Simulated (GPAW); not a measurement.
# Calculated records

Ballistic transport through ethene-1,2-dithiol between two Cu chains, from relaxation to T(E). The cell holds 18 atoms: 12 Cu, 2 S, 2 H and 2 C. Cell: a = 9.404 Å, b = 9.000 Å, c = 32.112 Å, α = 90.0°, β = 90.0°, γ = 90.0°. Regions: left lead, 6 atoms (6 Cu); channel, 6 atoms (2 S, 2 H and 2 C); right lead, 6 atoms (6 Cu). Vacuum lies along a and b. The structure is stacked along c, and the current runs across the ab planes. The calculation used GPAW LCAO, PAW setups; Landauer transmission from Green's functions with principal layers (ASE), zero bias (and 2 further levels or steps) in GPAW 26.7.0, with DZP basis, PBE, grid spacing 0.2 Å, smearing width 0.1 eV, energies (-2, 2, 0.025) eV, broadening 0.0001 eV, 1×1×3 SCF mesh, 16 k-points along the leads, period 6.9 Å, temperature 300 K, bias (0.1, 0.2, 0.5, 1, 1.5, 2) V in one of its runs. The conductance is 0.00423 G₀ and the transmission at the Fermi level, mean of the spins is 0.00408. It took 7 runs, 15 min in all on 1 thread of Arm Neoverse V2, shared host (the runs of this entry). In the dzp basis the junction conducts 0.00423 G₀ at 300 K, with T = 0.00408 a spin at the Fermi level; no smaller basis tried comes within 10 % of that conductance. Relaxation moved atoms by up to 0.71 Å and took the conductance from 0.00213 to 0.00423 G₀, as a ratio a larger change than the step from dzp to the minimal basis. The leads kept an estimated spacing and the cell its length, so the junction may be under some tension or compression. The geometry comes from the orbital basis, which tends to overbind, and kept the symmetry of the start, so a structure of lower symmetry may lie lower. Chains and heavy atoms lie in or near one plane, so the lead's one s-like channel couples little or not at all to the π orbitals, which are odd under that mirror; the current goes mainly through σ states, and a contact out of the plane would conduct differently. The currents use the zero-bias T(E) throughout, which holds only while the bias is small against the distance to the nearest feature. Within about eight thermal energies of the Fermi level ln T(E) bends sharply from one computed energy to the next, or the lead's channel count changes, so the thermal averages, above all the thermopower, rest on an interpolation that may be rough.

[Hosts, paths, dates, database ids (printed as entryN), source tags and the programs' standing remarks are cut or masked in the printed files.]
